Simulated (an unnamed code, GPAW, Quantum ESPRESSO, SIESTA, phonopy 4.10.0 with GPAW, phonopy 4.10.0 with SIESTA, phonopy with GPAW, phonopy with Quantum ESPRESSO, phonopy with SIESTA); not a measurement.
# BaW (Pm-3m): frozen phonons in the unit cell, part 2 of 2

Wanted: relaxed cell and Γ modes of BaW (Pm-3m), from more than one program.

Quantum ESPRESSO 7.5; DFT LDA, plane waves, GBRV ultrasoft pseudopotentials (first level; the others are named where they enter).

So far, highest optical zone-centre mode (no LO-TO term) (cm⁻¹): step 5 (force constants by phonopy, Quantum ESPRESSO LDA (own cell)) 129.

The structure was built from a prototype and need not be the compound's stable phase.

## Step 8: From forces to phonons, GPAW LDA (own cell)

Level of this step: DFT LDA, scalar-relativistic, plane waves, GPAW PAW setups (phonopy 4.10.0 with GPAW).

phonons.py reads:

```python
import numpy as np
import phonopy

ph = phonopy.load('phonopy_disp.yaml', produce_fc=False, is_nac=False)
f = np.load('forces.npy')
ph.forces = f - f.mean(axis=1, keepdims=True)
ph.produce_force_constants()
ph.symmetrize_force_constants()
ph.run_qpoints([[0, 0, 0]])
print('THz', np.round(ph.qpoints.frequencies[0], 3))
ph.set_irreps([0, 0, 0], degeneracy_tolerance=0.05)
ph.show_irreps()
```

The run is started by

```
> python phonons.py
```

Output:

```text
THz [-0.     0.     0.     4.009  4.009  4.009]

-------------------------------
  Irreducible representations
-------------------------------
q-point: [0. 0. 0.]
Point group: m-3m
Point group at q-point: m-3m

Original rotation matrices:

     1         2         3         4         5         6
 --------  --------  --------  --------  --------  --------
  1  0  0  -1  0  0   0 -1  0   0  1  0  -1  0  0   1  0  0
  0  1  0   0 -1  0   1  0  0  -1  0  0   0 -1  0   0  1  0
  0  0  1   0  0 -1   0  0  1   0  0 -1   0  0  1   0  0 -1

     7         8         9        10        11        12
 --------  --------  --------  --------  --------  --------
  0  1  0   0 -1  0   1  0  0  -1  0  0   0 -1  0   0  1  0
 -1  0  0   1  0  0   0 -1  0   0  1  0  -1  0  0   1  0  0
  0  0  1   0  0 -1   0  0 -1   0  0  1   0  0 -1   0  0  1

    13        14        15        16        17        18
 --------  --------  --------  --------  --------  --------
 -1  0  0   1  0  0   0  1  0   0 -1  0   0  0  1   0  0 -1
  0  1  0   0 -1  0   1  0  0  -1  0  0   1  0  0  -1  0  0
  0  0 -1   0  0  1   0  0 -1   0  0  1   0  1  0   0 -1  0

    19        20        21        22        23        24
 --------  --------  --------  --------  --------  --------
  0  0  1   0  0 -1   0  0  1   0  0 -1   0  0  1   0  0 -1
  0 -1  0   0  1  0  -1  0  0   1  0  0   0  1  0   0 -1  0
  1  0  0  -1  0  0   0 -1  0   0  1  0  -1  0  0   1  0  0

    25        26        27        28        29        30
 --------  --------  --------  --------  --------  --------
  0  0 -1   0  0  1   0  0 -1   0  0  1   0  0 -1   0  0  1
  1  0  0  -1  0  0   0 -1  0   0  1  0  -1  0  0   1  0  0
  0 -1  0   0  1  0  -1  0  0   1  0  0   0  1  0   0 -1  0

    31        32        33        34        35        36
 --------  --------  --------  --------  --------  --------
  0  0 -1   0  0  1   0  1  0   0 -1  0   1  0  0  -1  0  0
[...]
37        38        39        40        41        42
 --------  --------  --------  --------  --------  --------
[...]
43        44        45        46        47        48
 --------  --------  --------  --------  --------  --------
[...]
Transformation matrix:

 1.000  0.000  0.000
 0.000  1.000  0.000
 0.000  0.000  1.000

Rotation matrices after transformation matrix:

     E         i        C4        S4       C4^2       sgh
 --------  --------  --------  --------  --------  --------
[...]
C4        S4       C4^2       sgh       C2        sgd
 --------  --------  --------  --------  --------  --------
[...]
C4^2       sgh       C2        sgd       C3        S6
 --------  --------  --------  --------  --------  --------
[...]
C2        sgd       C3        S6        C4        S4
 --------  --------  --------  --------  --------  --------
[...]
C3        S6        C2        sgd       C3        S6
 --------  --------  --------  --------  --------  --------
[...]
C4        S4        C3        S6        C4        S4
 --------  --------  --------  --------  --------  --------
[...]
0  1  0   0 -1  0   0  0  1   0  0 -1   0  0  1   0  0 -1
  1  0  0  -1  0  0   1  0  0  -1  0  0   0 -1  0   0  1  0

    C3        S6        C2        sgd       C3        S6
 --------  --------  --------  --------  --------  --------
  0 -1  0   0  1  0  -1  0  0   1  0  0   0 -1  0   0  1  0
  0  0  1   0  0 -1   0  0  1   0  0 -1   0  0 -1   0  0  1
 -1  0  0   1  0  0   0  1  0   0 -1  0   1  0  0  -1  0  0

    C2        sgd       C3        S6        C4        S4
 --------  --------  --------  --------  --------  --------
 -1  0  0   1  0  0   0  1  0   0 -1  0   1  0  0  -1  0  0
  0  0 -1   0  0  1   0  0 -1   0  0  1   0  0 -1   0  0  1
  0 -1  0   0  1  0  -1  0  0   1  0  0   0  1  0   0 -1  0

Character table:

  1 (  -0.000): T1u
    ( 3,   0.0) ( 3, 180.0) ( 1,   0.0) ( 1, 180.0) ( 1, 180.0) ( 1,   0.0)
    ( 1,   0.0) ( 1, 180.0) ( 1, 180.0) ( 1,   0.0) ( 1, 180.0) ( 1,   0.0)
    ( 1, 180.0) ( 1,   0.0) ( 1, 180.0) ( 1,   0.0) ( 0,   0.0) ( 0,   0.0)
    ( 1, 180.0) ( 1,   0.0) ( 0,   0.0) ( 0,   0.0) ( 1,   0.0) ( 1, 180.0)
    ( 0,   0.0) ( 0,   0.0) ( 1, 180.0) ( 1,   0.0) ( 0,   0.0) ( 0,   0.0)
    ( 1,   0.0) ( 1, 180.0) ( 0,   0.0) ( 0,   0.0) ( 1,   0.0) ( 1, 180.0)
    ( 0,   0.0) ( 0,   0.0) ( 1, 180.0) ( 1,   0.0) ( 0,   0.0) ( 0,   0.0)
    ( 1, 180.0) ( 1,   0.0) ( 0,   0.0) ( 0,   0.0) ( 1,   0.0) ( 1, 180.0)

  4 (   4.009): T1u
    ( 3,   0.0) ( 3, 180.0) ( 1,   0.0) ( 1, 180.0) ( 1, 180.0) ( 1,   0.0)
    ( 1,   0.0) ( 1, 180.0) ( 1, 180.0) ( 1,   0.0) ( 1, 180.0) ( 1,   0.0)
    ( 1, 180.0) ( 1,   0.0) ( 1, 180.0) ( 1,   0.0) ( 0,   0.0) ( 0,   0.0)
    ( 1, 180.0) ( 1,   0.0) ( 0,   0.0) ( 0,   0.0) ( 1,   0.0) ( 1, 180.0)
    ( 0,   0.0) ( 0,   0.0) ( 1, 180.0) ( 1,   0.0) ( 0,   0.0) ( 0,   0.0)
    ( 1,   0.0) ( 1, 180.0) ( 0,   0.0) ( 0,   0.0) ( 1,   0.0) ( 1, 180.0)
    ( 0,   0.0) ( 0,   0.0) ( 1, 180.0) ( 1,   0.0) ( 0,   0.0) ( 0,   0.0)
    ( 1, 180.0) ( 1,   0.0) ( 0,   0.0) ( 0,   0.0) ( 1,   0.0) ( 1, 180.0)
```

Numbers from this step:

```yaml
highest_optical_zone_centre_mode_no_lo_to_term: 133.7 cm⁻¹
lowest_optical_zone_centre_mode: 133.7 cm⁻¹
```

No LO-TO term; unit eigenvectors of the mass-weighted matrix. Modes at Γ, with each element's share of the kinetic energy:

| mode | frequency (cm⁻¹) | symmetry | Ba % | W % |
| --- | --- | --- | --- | --- |
| 1 | 0.0 | T1u | 43 | 57 |
| 2 | 0.0 | T1u | 43 | 57 |
| 3 | 0.0 | T1u | 43 | 57 |
| 4 | 133.7 | T1u | 57 | 43 |
| 5 | 133.7 | T1u | 57 | 43 |
| 6 | 133.7 | T1u | 57 | 43 |

The highest optical mode goes from 129 cm⁻¹ in the first level to 134 cm⁻¹, in a cell 0.8 % larger.

## Step 9: Side by side: Quantum ESPRESSO LDA GBRV ultrasoft 40 (own cell) and GPAW LDA 500 (own cell)

Both runs label their modes, so like is set beside like.

Worked out from the results:

```
root-mean-square difference : 4.33 cm⁻¹
largest difference          : 4.33 cm⁻¹
```

Optical modes, paired by symmetry label. Frequencies side by side, by row:

| q (reciprocal lattice) | mode | Quantum ESPRESSO LDA GBRV ultrasoft 40 (own cell) (cm⁻¹) | GPAW LDA 500 (own cell) (cm⁻¹) |
| --- | --- | --- | --- |
| 0 0 0 | 4 | 129.4 | 133.7 |
| 0 0 0 | 5 | 129.4 | 133.7 |
| 0 0 0 | 6 | 129.4 | 133.7 |

The largest difference on the solved modes is 4.3 cm⁻¹, 3.3 % of the first level's highest frequency, on a mode that goes from 129 to 134 cm⁻¹.

## Step 10: Displaced cells, SIESTA LDA SZP

Strictly confined atomic orbitals (SZP) keep the basis small; forces then carry an error of the basis and a ripple from the real-space grid.

This step: DFT LDA, numerical atomic orbitals (SZP), PseudoDojo norm-conserving pseudopotentials converted to PSML (SIESTA 5.4.2).

forces.py reads:

```python
import os
import numpy as np
from ase.io import read, write
from ase.units import Rydberg
from ase.calculators.siesta import Siesta
from ase.calculators.siesta.parameters import Species
from glob import glob

def calculator(label):
    return Siesta(label='siesta', directory=label, command='mpirun -n 4 siesta < PREFIX.fdf > PREFIX.out', xc='PW92', basis_set='SZP',
                  energy_shift=0.002 * Rydberg, mesh_cutoff=800 * Rydberg, spin='non-polarized', pseudo_path=os.path.abspath('pseudo'), symlink_pseudos=True,
                  species=[Species(symbol=e, basis_set='SZP', pseudopotential=e + '.psml') for e in ['Ba', 'W']],
                  fdf_arguments={'kgrid.MonkhorstPack': ['12 0 0 0.0', '0 12 0 0.0', '0 0 12 0.0'], 'SCF.DM.Tolerance': 1e-6, 'MaxSCFIterations': 200, 'SCF.MustConverge': True,
                                 'ElectronicTemperature': '0.1 eV', 'SCF.Mixer.Weight': 0.2, 'SCF.Mixer.History': 8, 'Diag.ParallelOverK': True,
                                 'Grid.CellSampling': ['0.5 0.5 0.0', '0.5 0.0 0.5', '0.0 0.5 0.5']})

forces = []
for name in sorted(glob('POSCAR-*')):
    atoms = read(name, format='vasp')
    atoms.calc = calculator(name.replace('POSCAR', 'disp'))
    forces.append(atoms.get_forces())
    print(name, 'energy', round(atoms.get_potential_energy(), 6), 'eV  largest force', round(float(abs(forces[-1]).max()), 5), 'eV/A', flush=True)
np.save('forces.npy', np.array(forces))
```

POSCAR reads:

```
Ba W 
 1.0000000000000000
     3.6262257999999994    0.0000000000000000    0.0000000000000000
     0.0000000000000000    3.6262257999999994    0.0000000000000000
     0.0000000000000000    0.0000000000000000    3.6262257999999994
 Ba  W  
   1   1
Direct
  0.0000000000000000  0.0000000000000000  0.0000000000000000
  0.5000000000000000  0.5000000000000000  0.5000000000000000
```

displace.py reads:

```python
import phonopy
from phonopy.interface.calculator import read_crystal_structure, write_supercells_with_displacements

cell, info = read_crystal_structure('POSCAR', interface_mode='vasp')
ph = phonopy.Phonopy(cell, supercell_matrix=[1, 1, 1], primitive_matrix='P')
ph.generate_displacements(distance=0.03)
write_supercells_with_displacements('vasp', ph.supercell, ph.supercells_with_displacements)
ph.save('phonopy_disp.yaml')
print(len(ph.supercells_with_displacements), 'displaced supercells of', len(ph.supercell), 'atoms')
```

The run is started by

```
> python displace.py
> python forces.py
```

Output:

```text
POSCAR-001 energy -2821.663018 eV  largest force 0.32209 eV/A
POSCAR-002 energy -2821.663018 eV  largest force 0.3219 eV/A
```

Worked out from the results:

| Item | Value |
| --- | --- |
| net force left over, by displaced cell | 1.10e-4, 3.70e-4 eV/Å |

The largest force component is 0.32 eV/Å.

## Step 11: Force constants by phonopy, SIESTA LDA SZP

phonons.py is that of step 8.

The run is started by

```
> python phonons.py
```

Output:

```text
THz [-0.    -0.     0.     5.776  5.776  5.776]

-------------------------------
  Irreducible representations
-------------------------------
q-point: [0. 0. 0.]
Point group: m-3m
Point group at q-point: m-3m

Original rotation matrices:

     1         2         3         4         5         6
 --------  --------  --------  --------  --------  --------
  1  0  0  -1  0  0   0 -1  0   0  1  0  -1  0  0   1  0  0
  0  1  0   0 -1  0   1  0  0  -1  0  0   0 -1  0   0  1  0
  0  0  1   0  0 -1   0  0  1   0  0 -1   0  0  1   0  0 -1

     7         8         9        10        11        12
 --------  --------  --------  --------  --------  --------
[...]
13        14        15        16        17        18
 --------  --------  --------  --------  --------  --------
[...]
37        38        39        40        41        42
[...]
43        44        45        46        47        48
[...]
Transformation matrix:

 1.000  0.000  0.000
 0.000  1.000  0.000
 0.000  0.000  1.000

[...]
C4        S4       C4^2       sgh       C2        sgd
[...]
C4^2       sgh       C2        sgd       C3        S6
[...]
C2        sgd       C3        S6        C4        S4
[...]
C3        S6        C2        sgd       C3        S6
[...]
C4        S4        C3        S6        C4        S4
[...]
C3        S6        C2        sgd       C3        S6
 --------  --------  --------  --------  --------  --------
[...]
C2        sgd       C3        S6        C4        S4
 --------  --------  --------  --------  --------  --------
[...]
0  0 -1   0  0  1   0  0 -1   0  0  1   0  0 -1   0  0  1
  0 -1  0   0  1  0  -1  0  0   1  0  0   0  1  0   0 -1  0

Character table:

  1 (   0.000): T1u
    ( 3,   0.0) ( 3, 180.0) ( 1,   0.0) ( 1, 180.0) ( 1, 180.0) ( 1,   0.0)
    ( 1,   0.0) ( 1, 180.0) ( 1, 180.0) ( 1,   0.0) ( 1, 180.0) ( 1,   0.0)
    ( 1, 180.0) ( 1,   0.0) ( 1, 180.0) ( 1,   0.0) ( 0,   0.0) ( 0,   0.0)
[...]
4 (   5.776): T1u
[...]
( 0,   0.0) ( 0,   0.0) ( 1, 180.0) ( 1,   0.0) ( 0,   0.0) ( 0,   0.0)
    ( 1, 180.0) ( 1,   0.0) ( 0,   0.0) ( 0,   0.0) ( 1,   0.0) ( 1, 180.0)
```

Worked out from the results:

| Property | Result |
| --- | --- |
| highest optical zone-centre mode (no LO-TO term) | 192.7 cm⁻¹ |
| lowest optical zone-centre mode | 192.7 cm⁻¹ |

No LO-TO term; unit eigenvectors of the mass-weighted matrix. Modes at Γ, with each element's share of the kinetic energy:

| mode | frequency (cm⁻¹) | symmetry | Ba % | W % |
| --- | --- | --- | --- | --- |
| 1 | 0.0 | T1u | 43 | 57 |
| 2 | 0.0 | T1u | 43 | 57 |
| 3 | 0.0 | T1u | 43 | 57 |
| 4 | 192.7 | T1u | 57 | 43 |
| 5 | 192.7 | T1u | 57 | 43 |
| 6 | 192.7 | T1u | 57 | 43 |

The highest optical mode goes from 129 cm⁻¹ in the first level to 193 cm⁻¹ in the same cell.

## Step 12: The two compared: Quantum ESPRESSO LDA GBRV ultrasoft 40 (own cell) and SIESTA LDA SZP

Numbers from this step:

- root-mean-square difference: 63.24 cm⁻¹
- largest difference: 63.24 cm⁻¹

Optical modes, paired by symmetry label. Frequencies side by side, by row:

| q (reciprocal lattice) | mode | Quantum ESPRESSO LDA GBRV ultrasoft 40 (own cell) (cm⁻¹) | SIESTA LDA SZP (cm⁻¹) |
| --- | --- | --- | --- |
| 0 0 0 | 4 | 129.4 | 192.7 |
| 0 0 0 | 5 | 129.4 | 192.7 |
| 0 0 0 | 6 | 129.4 | 192.7 |

The largest difference on the solved modes is 63.2 cm⁻¹, 49 % of the first level's highest frequency, on a mode that goes from 129 to 193 cm⁻¹. With one functional a miss of this size is no scatter between programs: it points to the atomic-orbital basis or the pseudopotentials of the second run.

## Step 13: The ladder

Results are set side by side.

Optical modes at the zone centre, no LO-TO term. Levels:

| level | volume (Å³/atom) | highest (cm⁻¹) | median (cm⁻¹) | lowest optical (cm⁻¹) | imaginary modes |
| --- | --- | --- | --- | --- | --- |
| Quantum ESPRESSO LDA GBRV ultrasoft 40 (own cell) | 23.84 | 129.4 | 129.4 | 129.4 | 0 |
| GPAW LDA 500 (own cell) | 24.04 | 133.7 | 133.7 | 133.7 | 0 |
| SIESTA LDA SZP | 23.84 | 192.7 | 192.7 | 192.7 | 0 |

The highest mode spans 129.4 to 192.7 cm⁻¹ over the rows.

## Step 14: Results

```json
{"space group after relaxation": "Pm-3m", "highest and lowest optical mode, Quantum ESPRESSO LDA GBRV ultrasoft 40 (own cell)": "129 and 129 cm⁻¹", "highest and lowest optical mode, GPAW LDA 500 (own cell)": "134 and 134 cm⁻¹", "highest and lowest optical mode, SIESTA LDA SZP": "193 and 193 cm⁻¹", "highest optical zone-centre mode (no LO-TO term) (first level)": "129.4 cm⁻¹"}
```

With Quantum ESPRESSO LDA the optical modes of BaW at the zone centre lie at 129 cm⁻¹, so it is stable at Γ. In the first level's cell, SIESTA LDA SZP misses Quantum ESPRESSO LDA GBRV ultrasoft 40 by 49 % of its highest frequency (root mean square). Each in its own relaxed cell, GPAW LDA 500 misses Quantum ESPRESSO LDA GBRV ultrasoft 40 by 3.3 % of its highest frequency (root mean square). GPAW LDA 500 (own cell) and SIESTA LDA SZP stand 46 % apart by the same measure. The levels ran on unlike k meshes (10×10×10 and 12×12×12), which enters the differences in a metal. No row of the table has an imaginary mode at the zone centre; other wavevectors were not solved. These are harmonic frequencies at zero temperature: anharmonic shifts and linewidths and thermal expansion are left out. Spin-orbit coupling is left out, which can matter for the heavy elements here. In a metal the frequencies hang on the k mesh and the smearing, most of all near Kohn anomalies. The unnamed code's run uses PAW files made for PBE under another functional. The structure is a hypothetical one, built on a prototype. The electrons are smeared by 0.1 eV in the forces, which acts like an electron temperature; in a metal or semimetal, modes can move by several per cent with it and with the k mesh.

[Host names and launcher messages were left out of these logs when they were recorded.]

[Logs are printed without paths, hosts, clocks, repeated set-up lines and the standing remarks that a program may print on its own settings, such as how far it seeks lower states.]

[Hosts, paths, dates, database ids (printed as entryN), source tags and the programs' standing remarks are cut or masked in the printed files.]
